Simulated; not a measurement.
# Simulated STM of Pd(110) with every third atom of each close-packed row removed, part 2 of 2

Aim: Tersoff-Hamann images and vacuum spectra of Pd(110) with every third atom of each close-packed row removed.

Plane-wave DFT, PBE, built-in PAW (the session's first sound run).

So far, work function, upper face (eV): step 2 (relaxation) 4.70.

## (3) Band densities for the images (continued)

Band density in the cb plane at fractional x = 0.000, with atoms of Pd within 0.2 Å of it.

Ten steps, logarithmic in the rise over the least value, from '0' (0.0 Å⁻³) to '9' (2.0 Å⁻³), each cell a mean:
```
00000000000136899841368885226999752100000000
00000000000124677531246664114688642000000000
00000000000012333210023331002455421000000000
00000000000011222100011111001122210000000000
00000000000123444310023442100111100000000000
00000000000135777631146775310000000000000000
00000000000246999851268887420000000000000000
00000000000246999851268887420000000000000000
00000000000135788741146775310000000000000000
00000000000123454320024443100011000000000000
00000000000011222100001111001122210000000000
00000000000012333210012321002345421000000000
00000000000124666521246663114678642000000000
00000000000136889741368885226899752100000000
00000000000136899851368886226999853100000000
00000000000135888741267875225898742100000000
00000000000124566520135553113676531000000000
00000000000012222210012221001222211000000000
00000000000012222100012211001222211000000000
00000000000123555420135542113565431000000000
00000000000135788741257875225898742100000000
00000000000136899851368886226999853100000000
```
Columns run along c (16.0 Å, from fractional 0.13 to 0.84 of the cell), rows up along b (8.3 Å). Atoms in or near the plane, at fractional coordinates: Pd at (0.38, 0.00), Pd at (0.38, 0.33), Pd at (0.38, 0.67), Pd at (0.50, 0.00), Pd at (0.50, 0.33), Pd at (0.51, 0.67), Pd at (0.62, 0.00), Pd at (0.62, 0.34).

By hand: a state at energy E under a flat barrier decays with κ = 0.512 √(barrier in eV) Å⁻¹. For the window at +0.1 V the mean barrier is 4.72 − (+0.05) = 4.67 eV, so κ = 1.11 Å⁻¹ for states at the zone centre; the fit gives 1.27 Å⁻¹. It is larger, as for states with momentum along the surface, which decay faster.

Over the biases and setpoints the corrugation runs from 0.70 to 1.3 Å.

## (4) The same run with other settings

A run with a changed input: it repeats the earlier run that gave the images with kpoints.mp_grid.grid from [16, 8, 1] to [4, 2, 1]; its output block differs too.

input.yaml

```yaml
crystal:
  lattice:
    - [3.89, 0.0, 0.0]
    - [0.0, 8.2519361364, 0.0]
    - [0.0, 0.0, 22.5012907576]
  atoms:
    - { symbol: Pd, position: [0.0, 1.7e-09, 0.377756107] }
    - { symbol: Pd, position: [0.0, 0.3333333317, 0.377756107] }
    - { symbol: Pd, position: [0.0, 0.6666666667, 0.377756107] }
    - { symbol: Pd, position: [0.5, 0.1666666667, 0.4388780535] }
    - { symbol: Pd, position: [0.5, 0.5000000017, 0.4388780535] }
    - { symbol: Pd, position: [0.5, 0.8333333317, 0.4388780535] }
    - { symbol: Pd, position: [0.0, -0.0008730467, 0.500528415] }
    - { symbol: Pd, position: [0.0, 0.33420638, 0.500528415] }
    - { symbol: Pd, position: [0.0, 0.6666666667, 0.5051180856] }
    - { symbol: Pd, position: [0.5, 0.1666666667, 0.5651878778] }
    - { symbol: Pd, position: [0.5, 0.5043042635, 0.5665663828] }
    - { symbol: Pd, position: [0.5, 0.8290290698, 0.5665663828] }
    - { symbol: Pd, position: [0.0, -0.0029270375, 0.620811333] }
    - { symbol: Pd, position: [0.0, 0.3362603708, 0.620811333] }
kpoints:
  mp_grid: { grid: [4, 2, 1] }
hamiltonian:
  xc: pbe
scf:
  occupations: { method: fermi_dirac, width: 0.05 }
  convergence: { dr2_threshold: 1.0e-09 }
  n_extra_bands: 28
efield:
  axis: 3
  dipole_correction: true
  ramp_position: 0.97
  ramp_width: 0.06
output:
  band_densities: [{ e_range: [-0.5, 0] }, { e_range: [0, 0.5] }]
  write_potential: true
  write_density: true
  volumetric_format: npy
```

Started as:

```sh
dft run input.yaml --threads 4 --pin off --max-ram 6144MiB --backend cpu --events-out ev --progress --plain --runs-dir out
```

Run time: 30 s. Hardware: 4 threads of Arm Neoverse V1, shared host; peak memory 2 GiB.

```csv
quantity,this run,earlier run,difference
"work function, upper face (eV)",4.747,4.720,0.027
"work function, lower face (eV)",4.847,4.821,0.026
dipole along the normal (e·Å),0.01769,0.01784,-1.5e-4
decay constant at -0.5 V (Å⁻¹),1.258,1.275,-0.017
decay constant at +0.5 V (Å⁻¹),1.285,1.157,0.13
```

What moves beyond 0.01 in its unit (for the dipole 0.5 % and 5e-5 e·Å): decay constant at +0.5 V (+0.129 Å⁻¹), work function, upper face (+0.0269 eV), work function, lower face (+0.026 eV), decay constant at -0.5 V (-0.0174 Å⁻¹) and dipole along the normal (-0.00015 e·Å).

The change shows in the results, which are not taken further.

## (5) A changed input: basis.ecutwfc = "500 eV"

Another changed input: it repeats the earlier run that gave the images with basis.ecutwfc to 500 eV; its output block differs too.

Changes to input.yaml since step 4:

```diff
@@ -21,3 +21,3 @@
 kpoints:
-  mp_grid: { grid: [4, 2, 1] }
+  mp_grid: { grid: [16, 8, 1] }
 hamiltonian:
@@ -38 +38,3 @@
   volumetric_format: npy
+basis:
+  ecutwfc: "500 eV"
```

Wall time 5.2 min (4 threads); peak memory 5.4 GiB; 20 min of CPU time.

Numbers from this step:

* energy at zero smearing: -97613.1838 eV
* decay constant at +0.5 V: 1.156 Å⁻¹

Tip height over the top atom over a1 and a2. Constant current at the density 2.809e-04 e/Å^3, sample bias -0.5 V.

Ten even steps from '0' (1.58 Å) to '9' (2.85 Å):
```
999999988877766666777888999999
999999888777666566677788899999
888888877766555555566777888888
777776666554444444445566667777
555555444333322222333344455555
333322222211111111111222222333
000000000000000000000000000000
000000000000000000000000000000
111111111110000000001111111111
444443333222222122222233334444
666665555444333333344455556666
888777776665544444556667777788
999988887776655555667778888999
999999988877666666677888999999
999999988877766666777888999999
999999888777666666677788899999
999888887766655555666778888899
888888777665554445556677788888
888888777666555455566677788888
999988887776655555667778888999
999999988877666666677888999999
999999988877766666777888999999
```
Columns: a1 from 0 to 0.967; rows upwards: a2 from 0 to 0.984.

```csv
quantity,this run,earlier run,difference
"work function, upper face (eV)",4.720,4.720,-2.3e-4
"work function, lower face (eV)",4.821,4.821,-2.3e-4
dipole along the normal (e·Å),0.01784,0.01784,2.7e-7
decay constant at -0.5 V (Å⁻¹),1.275,1.275,-4.1e-4
"corrugation at -0.5 V, setpoint from 2.5 Å (Å)",1.272,1.275,-0.0026
decay constant at +0.5 V (Å⁻¹),1.156,1.157,-4.4e-4
```

Nothing in the table moves by 0.01 in its unit (for the dipole 0.5 % and 5e-5 e·Å).

## (6) What came out

| Item | Value |
| --- | --- |
| work function | 4.72 eV |
| filled states, sample bias -0.1 V, setpoint the mean density at 4 Å | corrugation 1.2 Å, highest over Pd |
| filled states, sample bias -0.5 V, setpoint the mean density at 2.5 Å | corrugation 1.3 Å, highest over Pd |
| filled states, sample bias -0.5 V, setpoint the mean density at 4 Å | corrugation 0.79 Å, highest over Pd |
| filled states, sample bias -1 V, setpoint the mean density at 2.5 Å | corrugation 1.1 Å, highest over Pd |
| filled states, sample bias -1 V, setpoint the mean density at 4 Å | corrugation 0.70 Å, highest over Pd |
| empty states, sample bias +0.1 V, setpoint the mean density at 4 Å | corrugation 0.79 Å, highest over Pd |
| empty states, sample bias +0.5 V, setpoint the mean density at 4 Å | corrugation 0.95 Å, highest 1.4 Å off the nearest upper atom (Pd) |
| empty states, sample bias +1 V, setpoint the mean density at 4 Å | corrugation 0.85 Å, highest 1.4 Å off the nearest upper atom (Pd) |

What this shows: The bright spots lie over Pd in the filled states and over Pd or, by bias and height, over a site between the upper atoms in the empty states, with corrugations from 0.70 to 1.3 Å. Between 3 and 5 Å the density falls as exp(−2κz) with κ from 1.04 to 1.28 Å⁻¹, so the current drops by a factor of 8.1 to 13 per ångström. Windows of 0.1 eV or less hold few states of the mesh, so their images are sensitive to sampling. The Tersoff-Hamann model takes an s-wave tip and leaves out forces between tip and sample. Images nearer than 3 Å are at the edge of what it can describe. The in-plane cell was held at the value typed in, not relaxed. Spin-orbit coupling is left out, which matters for the bands of elements this heavy.

[Logs are printed without paths, hosts, clocks, repeated set-up lines and the standing remarks that a program may print on its own settings, such as how far it seeks lower states.]

[Hosts, paths, dates, database ids (printed as entryN), source tags and the programs' standing remarks are cut or masked in the printed files.]
